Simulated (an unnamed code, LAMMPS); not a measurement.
# Settings and their price: liquid Al at 1200 K (86 atoms)

Density of this cell: 2.26 g/cm³. The cell holds 86 atoms: 86 Al. Its edges and angles: a = 11.951 Å, b = 11.951 Å, c = 11.951 Å, α = 90.0°, β = 90.0°, γ = 90.0°. 86 atoms (86 Al) placed at random at 2.39 g/cm³, melted at 1400 K for 10 ps at fixed volume with the Finnis-Sinclair Al potential (Mendelev, file Al_mm.eam.fs of the LAMMPS distribution). Snapshot at the end of a hold of 10 ps at 1200 K and zero pressure.

Geometry: as in the input.

Reference run: Kohn-Sham DFT, PBE, PAW (set soft_2), plane waves (unnamed code), cutoff 420 eV, k-mesh 2×2×2, methfessel-paxton smearing of 0.15 eV.

- r.m.s. force component: 0.8174 eV/Å
- pressure: -0.01865 GPa
- spacing of highest filled and lowest empty level: 0.0273 eV
- SCF cycles: 9
- time: 2.1 min on 4 threads of Arm Neoverse V2, shared host

Q: Estimate how much each variant changes the results, and its time and memory.
- cutoff 300 eV
- spin polarised
- functional r2SCAN (500 eV)
- dispersion D4

Each row is set against the plane-wave reference (Kohn-Sham DFT, PBE, PAW (set soft_2), plane waves; r.m.s. force component 0.817 eV/Å). Energies are set beside the reference only for runs with its functional, potentials and electron count. The program adds a Pulay correction for the finite basis to its stress, so pressure follows the cutoff otherwise than in a code without one. Times are for 4 threads of Arm Neoverse V2, shared host. The reference's time includes ELF and grids, which some other runs skip.

```csv
run,"Δ force, r.m.s. (meV/Å)",share of r.m.s. force (%),Δ energy (meV/atom),Δ pressure (GPa),cycles,time,host memory (GiB)
reference,-,-,-,-,9,2.1 min,6.4
cutoff 300 eV,12.6,1.54,28.7,0.229,9,69 s,5.3
spin polarised §,0.004,5.0e-4,0,0,13,2.8 min,6.2
functional r2SCAN (500 eV),46.6,5.70,-,-1.62,8,3.5 min,6.4
dispersion D4,7.62,0.933,-,-2.26,9,1.9 min,6.4
```

§ No starting moments were typed, so this run doesn't test for magnetism.

Among the changes of functional, dispersion, potentials or spin set against this reference that can be judged, functional r2SCAN (500 eV) moves the forces most, by 47 meV/Å r.m.s. (5.7 %). Left aside here: spin polarised (0.004 meV/Å). The setting cutoff 300 eV changes forces by 13 meV/Å r.m.s. 

[Logs are printed without paths, hosts, clocks, repeated set-up lines and the standing remarks that a program may print on its own settings, such as how far it seeks lower states.]

[Hosts, paths, dates, database ids (printed as entryN), source tags and the programs' standing remarks are cut or masked in the printed files.]
